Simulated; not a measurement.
# A CaSnO3/PbZrO3 heterostructure: alignment and tunnelling, part 4 of 5

Wanted: offsets, T(E) and decay with thickness for CaSnO3/PbZrO3. The lead is CaSnO3 perovskite(001) and the layer set into it PbZrO3 perovskite(001), on a common net of side 4.06 Å (+0.0 % and -3.1 % against typed lattice constants near PBE's). Layer spacings come from each crystal relaxed along the normal on that net, and the joins take the mean spacing. The first steps treat the bulk crystals alone. PBEsol has lattice constants of its own, so the true strain differs.

PBEsol DFT, plane waves, PAW files (the session's first sound run).

So far. Step 8 (T(E) of the stack, stack CaSnO3 10 / PbZrO3 6, barrier …): At the listed wavevectors the lead's channels close after -0.12 eV and open again at +1.50 eV (grid energies). At +1.70 eV, 0.2 eV over the upper of these grid energies, the mean transmission is 2.8e-5, and at -0.32 eV it is 0.93. In the worse lead the potential repeats within 8.7 meV, which the program lets pass.

The structure was built from a prototype and need not be the compound's stable phase.

## 11. Aligning the bands

This step: Band offsets by the line-up of averaged potentials, PBEsol DFT, plane waves, PAW files.

The middles of both crystals in the thickest stack are taken as bulk-like. The averaged potential there ties each bulk run's band edges to one scale.

Contents of align.yaml:

```yaml
offset:
  left:
    bulk: { run: CaSnO3.run }
    window: [5.682, 12.363]
    period: 3.9992
  right:
    bulk: { run: PbZrO3.run }
    window: [24.568, 30.139]
    period: 4.1904
  interface: { run: b8.run, axis: 3 }
```

On the command line:

```sh
$ dft align-bands align.yaml -- --threads 8 --pin off
```

Numbers of over 12 decimals in the logs are rounded to 6 here.

What it wrote:

```text
valence offset +0.090 eV, conduction offset +0.829 eV (right less left)
  left: levels by pbesol on the potential of pbesol; from 5.68 to 12.36 Å its average varies by 0.0098 eV and climbs by -0.0098; the bulk's density to 0.00 %
  right: levels by pbesol on the potential of pbesol; from 24.57 to 30.14 Å its average varies by 0.0114 eV and climbs by -0.0114; the bulk's density to 0.00 %
  line-up -1.9514 eV
```

It took 0.08 s on 8 threads of INTEL XEON PLATINUM 8581C at 2.10GHz (Emerald Rapids), shared host.

This step gave:

```yaml
valence_band_offset: 0.08978 eV
conduction_band_offset: 0.8287 eV
line_up_of_the_mean_potentials: -1.951 eV
climb_of_the_potential_across_the_left_window: -0.009810 eV
climb_of_the_potential_across_the_right_window: -0.01139 eV
```

The valence offset is +0.09 eV. Inside the windows the averaged potential varies by 0.011 eV at most, within the program's limit of 0.03 eV. By hand: the valence edge lies +2.902 eV from the mean potential in the first crystal and +4.944 eV in the second, and the means differ by -1.951 eV across the join, so the offset is (+4.944) − (+2.902) + (-1.951) = +0.090 eV.

## 12. The alignment as a diagram

This step: Band alignment, PBEsol DFT, plane waves, PAW files.

No new run: the edges on one scale.

Band alignment, in eV, zero at the valence edge of the left side:

|  | conduction bottom | valence top |
| --- | --- | --- |
| CaSnO3 (PBEsol) | 1.51 | 0.00 |
| PbZrO3 (PBEsol) | 2.34 | 0.09 |

## 13. Relaxation

This step: PBEsol DFT, plane waves, PAW files.

The stack is relaxed at a fixed cell, since the spacings at the joins were only estimated. The total length stays as laid. The atoms in the middle of the lead are held.

Contents of input.yaml:

```yaml
crystal:
  lattice:
    - [4.06, 0.0, 0.0]
    - [0.0, 4.06, 0.0]
    - [0.0, 0.0, 36.757572791]
  atoms:
    - { symbol: O, position: [0.5, 0.5, 0.0] }
    - { symbol: Ca, position: [0.0, 0.0, 0.0] }
    - { symbol: O, position: [0.5, 0.0, 0.0544001292] }
    - { symbol: O, position: [0.0, 0.5, 0.0544001292] }
    - { symbol: Sn, position: [0.5, 0.5, 0.0544001292] }
    - { symbol: O, position: [0.5, 0.5, 0.1088002583] }
    - { symbol: Ca, position: [0.0, 0.0, 0.1088002583] }
    - { symbol: O, position: [0.5, 0.0, 0.1632003875] }
    - { symbol: O, position: [0.0, 0.5, 0.1632003875] }
    - { symbol: Sn, position: [0.5, 0.5, 0.1632003875] }
    - { symbol: O, position: [0.5, 0.5, 0.2176005166] }
    - { symbol: Ca, position: [0.0, 0.0, 0.2176005166] }
    - { symbol: O, position: [0.5, 0.0, 0.2720006458] }
    - { symbol: O, position: [0.0, 0.5, 0.2720006458] }
    - { symbol: Sn, position: [0.5, 0.5, 0.2720006458] }
    - { symbol: O, position: [0.5, 0.5, 0.3264007749] }
    - { symbol: Ca, position: [0.0, 0.0, 0.3264007749] }
    - { symbol: O, position: [0.5, 0.0, 0.3808009041] }
    - { symbol: O, position: [0.0, 0.5, 0.3808009041] }
    - { symbol: Sn, position: [0.5, 0.5, 0.3808009041] }
    - { symbol: O, position: [0.5, 0.5, 0.4352010332] }
    - { symbol: Ca, position: [0.0, 0.0, 0.4352010332] }
    - { symbol: O, position: [0.5, 0.0, 0.4896011624] }
    - { symbol: O, position: [0.0, 0.5, 0.4896011624] }
    - { symbol: Sn, position: [0.5, 0.5, 0.4896011624] }
    - { symbol: O, position: [0.5, 0.5, 0.5453011462] }
    - { symbol: Pb, position: [0.0, 0.0, 0.5453011462] }
    - { symbol: O, position: [0.5, 0.0, 0.6023009848] }
    - { symbol: O, position: [0.0, 0.5, 0.6023009848] }
    - { symbol: Zr, position: [0.5, 0.5, 0.6023009848] }
    - { symbol: O, position: [0.5, 0.5, 0.6593008233] }
    - { symbol: Pb, position: [0.0, 0.0, 0.6593008233] }
    - { symbol: O, position: [0.5, 0.0, 0.7163006619] }
    - { symbol: O, position: [0.0, 0.5, 0.7163006619] }
    - { symbol: Zr, position: [0.5, 0.5, 0.7163006619] }
    - { symbol: O, position: [0.5, 0.5, 0.7733005005] }
    - { symbol: Pb, position: [0.0, 0.0, 0.7733005005] }
    - { symbol: O, position: [0.5, 0.0, 0.830300339] }
    - { symbol: O, position: [0.0, 0.5, 0.830300339] }
    - { symbol: Zr, position: [0.5, 0.5, 0.830300339] }
    - { symbol: O, position: [0.5, 0.5, 0.8873001776] }
    - { symbol: Pb, position: [0.0, 0.0, 0.8873001776] }
    - { symbol: O, position: [0.5, 0.0, 0.9443000161] }
    - { symbol: O, position: [0.0, 0.5, 0.9443000161] }
    - { symbol: Zr, position: [0.5, 0.5, 0.9443000161] }
kpoints:
  mp_grid: { grid: [6, 6, 1] }
scf:
  occupations: { method: fixed }
  max_iter: 120
hamiltonian:
  xc: pbesol
relax:
  f_tol: 0.03
  max_steps: 40
  constraints: [{ sites: [5, 6, 7, 8, 9, 10, 11, 12, 13, 14, 15, 16, 17, 18, 19] }]
output:
  forces: true
```

On the command line:

```sh
$ dft run input.yaml --threads 8 --pin off --max-ram 20480MiB --backend cpu --events-out ev --progress --plain --runs-dir out
```

What it wrote:

```text
[...]
Crystal: 45 atoms, lattice volume = 605.897 Å³
Basis set: ecut = 420 eV, 11899 PW (Γ), exchange–correlation on 60×60×500 points (8 copies of the dense FFT grid, shifted against one another)
Bands: 238, of which v1, the nominal top of the filled ones, is band 193 counted from 1 (192 counted from 0)
Symmetry: 8 space group operations
[...]
k-points: 10 of 36
[...]
SCF iter   1: F=—  HF=-117428.918964 eV  |F-HF|=—  |Δ(HF+E_count)|=         —  Δρ=1.68e-2  dr2=1.49e0  ethr=1.77e-3  ⟨swp⟩=5.4  Hψ=8247  notcnv=0  defer=420
[...]
SCF iter   7: F=-117428.552280 eV  HF=-117428.552280 eV  |F-HF|=3.21e-7  |Δ(HF+E_count)|=   5.19e-6  Δρ=2.19e-5  dr2=2.87e-6  ethr=5.83e-9  ⟨swp⟩=4.4  Hψ=6989  notcnv=0
SCF 1 converged in 7 iterations: F = -117428.552280 eV  dr2 = 2.87e-6
[...]
relax step   1: F+E_penalty+E_count = -117428.55228031 eV  Δ(F+E_penalty+E_count) = +0.000e0 eV  max|allowed force component| = 7.041e-1 eV/Å  Δτ_max = 0.0000 Å  (7 SCF iters, dr2 threshold 2.25e-5 eV, accepted)
[...]
SCF iter   6: F=-117428.572072 eV  HF=-117428.572074 eV  |F-HF|=2.09e-6  |Δ(HF+E_count)|=   8.80e-7  Δρ=3.95e-5  dr2=7.58e-6  ethr=8.03e-9  ⟨swp⟩=4.8  Hψ=7427  notcnv=0
SCF 2 converged in 6 iterations: F = -117428.572072 eV  dr2 = 7.58e-6
relax step   2: F+E_penalty+E_count = -117428.57207174 eV  Δ(F+E_penalty+E_count) = -1.979e-2 eV  max|allowed force component| = 5.109e-1 eV/Å  Δτ_max = 0.0838 Å  (6 SCF iters, dr2 threshold 3.10e-5 eV, accepted)
SCF iter   1: F=—  HF=-117428.594879 eV  |F-HF|=—  |Δ(HF+E_count)|=         —  Δρ=1.42e-3  dr2=2.32e-2  ethr=3.25e-5  ⟨swp⟩=6.1  Hψ=5407  notcnv=0  defer=429
[...]
SCF iter   5: F=-117428.589188 eV  HF=-117428.589193 eV  |F-HF|=5.02e-6  |Δ(HF+E_count)|=   3.75e-6  Δρ=4.22e-5  dr2=1.11e-5  ethr=4.23e-9  ⟨swp⟩=4.4  Hψ=7670  notcnv=0
SCF 3 converged in 5 iterations: F = -117428.589188 eV  dr2 = 1.11e-5
relax step   3: F+E_penalty+E_count = -117428.58918810 eV  Δ(F+E_penalty+E_count) = -1.712e-2 eV  max|allowed force component| = 1.135e-1 eV/Å  Δτ_max = 0.0456 Å  (5 SCF iters, dr2 threshold 1.63e-5 eV, accepted)
[...]
relax step   4: F+E_penalty+E_count = -117428.59021202 eV  Δ(F+E_penalty+E_count) = -1.024e-3 eV  max|allowed force component| = 5.325e-2 eV/Å  Δτ_max = 0.0089 Å  (7 SCF iters, accepted)
[...]
relax step   5: F+E_penalty+E_count = -117428.59053237 eV  Δ(F+E_penalty+E_count) = -3.204e-4 eV  max|allowed force component| = 4.858e-2 eV/Å  Δτ_max = 0.0059 Å  (7 SCF iters, accepted)
SCF iter   1: F=—  HF=-117428.590567 eV  |F-HF|=—  |Δ(HF+E_count)|=         —  Δρ=1.50e-4  dr2=1.49e-4  ethr=6.99e-7  ⟨swp⟩=3.6  Hψ=4103  notcnv=0  defer=429
[...]
SCF iter   5: F=-117428.590657 eV  HF=-117428.590657 eV  |F-HF|=3.86e-8  |Δ(HF+E_count)|=   7.45e-8  Δρ=3.88e-6  dr2=9.43e-8  ethr=2.59e-11  ⟨swp⟩=3.0  Hψ=9441  notcnv=0
SCF 6 converged in 5 iterations: F = -117428.590657 eV  dr2 = 9.43e-8
relax step   6: F+E_penalty+E_count = -117428.59065668 eV  Δ(F+E_penalty+E_count) = -1.243e-4 eV  max|allowed force component| = 1.989e-2 eV/Å  Δτ_max = 0.0029 Å  (5 SCF iters, accepted)
SCF converged after 5 iterations
Free energy (F): -117428.590657 eV
[...]
Internal energy: -117428.590657 eV  (E = F + TS)
E sigma→0 (E₀):  -117428.590657 eV
Fermi energy:    9.390092 eV
[...]
--- Forces (eV/Å), atoms counted from 1 ---
  atom   1  O     -0.00000000     0.00000000     0.00127018
  atom   2  Ca    -0.00000000     0.00000000    -0.00553756
  atom   3  O     -0.00000000     0.00000000     0.00474279
  atom   4  O     -0.00000000     0.00000000     0.00474279
  atom   5  Sn     0.00000000     0.00000000    -0.01164668
  atom   6  O      0.00000000     0.00000000    -0.02241265
  atom   7  Ca     0.00000000     0.00000000    -0.00733065
  atom   8  O      0.00000000     0.00000000     0.01692440
  atom   9  O      0.00000000     0.00000000     0.01692440
  atom  10  Sn    -0.00000000     0.00000000    -0.04618610
  atom  11  O      0.00000000     0.00000000     0.03572872
  atom  12  Ca    -0.00000000     0.00000000    -0.02763705
  atom  13  O      0.00000000     0.00000000     0.01895241
  atom  14  O      0.00000000     0.00000000     0.01895241
  atom  15  Sn     0.00000000     0.00000000    -0.04474478
  atom  16  O     -0.00000000     0.00000000     0.03440767
  atom  17  Ca    -0.00000000     0.00000000    -0.03734358
  atom  18  O     -0.00000000     0.00000000     0.00434057
  atom  19  O      0.00000000     0.00000000     0.00434057
  atom  20  Sn    -0.00000000     0.00000000     0.03652971
  atom  21  O     -0.00000000     0.00000000     0.00995243
  atom  22  Ca     0.00000000     0.00000000    -0.00668989
  atom  23  O      0.00000000     0.00000000     0.00403046
  atom  24  O      0.00000000     0.00000000     0.00403046
  atom  25  Sn    -0.00000000     0.00000000    -0.01059000
  atom  26  O     -0.00000000     0.00000000     0.00705797
  atom  27  Pb     0.00000000     0.00000000    -0.00537138
  atom  28  O     -0.00000000     0.00000000     0.00357631
  atom  29  O      0.00000000     0.00000000     0.00357631
  atom  30  Zr    -0.00000000     0.00000000    -0.01042111
  atom  31  O      0.00000000     0.00000000     0.00723415
  atom  32  Pb    -0.00000000     0.00000000    -0.00542236
  atom  33  O      0.00000000     0.00000000     0.00308314
  atom  34  O     -0.00000000     0.00000000     0.00308314
  atom  35  Zr    -0.00000000     0.00000000    -0.00929910
  atom  36  O      0.00000000     0.00000000     0.00719907
  atom  37  Pb     0.00000000     0.00000000    -0.00454723
  atom  38  O     -0.00000000     0.00000000     0.00270279
  atom  39  O     -0.00000000     0.00000000     0.00270279
  atom  40  Zr    -0.00000000     0.00000000    -0.00952587
  atom  41  O      0.00000000     0.00000000     0.01989241
  atom  42  Pb     0.00000000     0.00000000    -0.00466299
  atom  43  O     -0.00000000     0.00000000     0.00112744
  atom  44  O      0.00000000     0.00000000     0.00112744
  atom  45  Zr     0.00000000     0.00000000    -0.00897231
  max |Σ_I F_I| component: 1.08e-4 eV/Å
--- Relaxed structure (6 steps of the walk, 6 accepted, 0 SCFs on fresh bases) ---
  F+E_penalty+E_count = -117428.59065668 eV   max|allowed force component| = 1.989e-2 eV/Å
  atoms:
    - { symbol: O, position: [0.500000, 0.500000, -3.453826611649151e-5] }
    - { symbol: Ca, position: [0, 0.0, 0.000693235] }
    - { symbol: O, position: [0.500000, 0.0, 0.054191] }
    - { symbol: O, position: [0, 0.500000, 0.054191] }
    - { symbol: Sn, position: [0.500000, 0.500000, 0.054282] }
    - { symbol: O, position: [0.500000, 0.500000, 0.108800] }
    - { symbol: Ca, position: [0.0, 0.0, 0.108800] }
    - { symbol: O, position: [0.500000, 0.0, 0.163200] }
    - { symbol: O, position: [0.0, 0.500000, 0.163200] }
    - { symbol: Sn, position: [0.500000, 0.500000, 0.163200] }
    - { symbol: O, position: [0.500000, 0.500000, 0.217601] }
    - { symbol: Ca, position: [0.0, 0.0, 0.217601] }
    - { symbol: O, position: [0.500000, 0.0, 0.272001] }
    - { symbol: O, position: [0.0, 0.500000, 0.272001] }
    - { symbol: Sn, position: [0.500000, 0.500000, 0.272001] }
    - { symbol: O, position: [0.500000, 0.500000, 0.326401] }
    - { symbol: Ca, position: [0.0, 0.0, 0.326401] }
    - { symbol: O, position: [0.500000, 0.0, 0.380801] }
    - { symbol: O, position: [0.0, 0.500000, 0.380801] }
    - { symbol: Sn, position: [0.500000, 0.500000, 0.380801] }
    - { symbol: O, position: [0.500000, 0.500000, 0.435256] }
    - { symbol: Ca, position: [0, 0.0, 0.434695] }
    - { symbol: O, position: [0.500000, 0.0, 0.488384] }
    - { symbol: O, position: [0, 0.500000, 0.488384] }
    - { symbol: Sn, position: [0.500000, 0.500000, 0.489847] }
    - { symbol: O, position: [0.500000, 0.500000, 0.545017] }
    - { symbol: Pb, position: [0, 0.0, 0.544138] }
    - { symbol: O, position: [0.500000, 0.0, 0.602346] }
    - { symbol: O, position: [0, 0.500000, 0.602346] }
    - { symbol: Zr, position: [0.500000, 0.500000, 0.602234] }
    - { symbol: O, position: [0.500000, 0.500000, 0.658906] }
    - { symbol: Pb, position: [0, 0.0, 0.658619] }
    - { symbol: O, position: [0.500000, 0.0, 0.716076] }
    - { symbol: O, position: [0, 0.500000, 0.716076] }
    - { symbol: Zr, position: [0.500000, 0.500000, 0.716059] }
    - { symbol: O, position: [0.500000, 0.500000, 0.773057] }
    - { symbol: Pb, position: [0, 0.0, 0.772987] }
    - { symbol: O, position: [0.500000, 0.0, 0.830247] }
    - { symbol: O, position: [0, 0.500000, 0.830247] }
    - { symbol: Zr, position: [0.500000, 0.500000, 0.830102] }
    - { symbol: O, position: [0.500000, 0.500000, 0.887181] }
    - { symbol: Pb, position: [0, 0.0, 0.887538] }
    - { symbol: O, position: [0.500000, 0.0, 0.945973] }
    - { symbol: O, position: [0, 0.500000, 0.945973] }
    - { symbol: Zr, position: [0.500000, 0.500000, 0.944195] }
```

It took 57 s on 8 threads; peak memory 4.8 GiB.

Relaxation path:

| step | energy less that of the first step (eV) | largest force component (eV/Å) |
| --- | --- | --- |
| 1 | 0.0000 | 0.7041 |
| 2 | -0.0198 | 0.5109 |
| 3 | -0.0369 | 0.1135 |
| 4 | -0.0379 | 0.0532 |
| 5 | -0.0383 | 0.0486 |
| 6 | -0.0384 | 0.0199 |

Forces are held to the 8 operations that the run works with; a distortion that breaks them can't arise in this run.

The atoms that moved most (Å):

| atom | dx | dy | dz | length |
| --- | --- | --- | --- | --- |
| O44 | 0.000 | 0.000 | 0.061 | 0.061 |
| O43 | 0.000 | 0.000 | 0.061 | 0.061 |
| O24 | 0.000 | 0.000 | -0.045 | 0.045 |
| O23 | 0.000 | 0.000 | -0.045 | 0.045 |
| Pb27 | 0.000 | 0.000 | -0.043 | 0.043 |
| Ca2 | 0.000 | 0.000 | 0.025 | 0.025 |
| Pb32 | 0.000 | 0.000 | -0.025 | 0.025 |
| Ca22 | 0.000 | 0.000 | -0.019 | 0.019 |

Numbers from this step:

```yaml
free_energy: -117428.5907 eV
fermi_energy: 9.390 eV
```

The largest force component on a free atom ends at 0.020 eV/Å.

[end of part 4 of 5]

[Logs are printed without paths, hosts, clocks, repeated set-up lines and the standing remarks that a program may print on its own settings, such as how far it seeks lower states.]

[Hosts, paths, dates, database ids (printed as entryN), source tags and the programs' standing remarks are cut or masked in the printed files.]
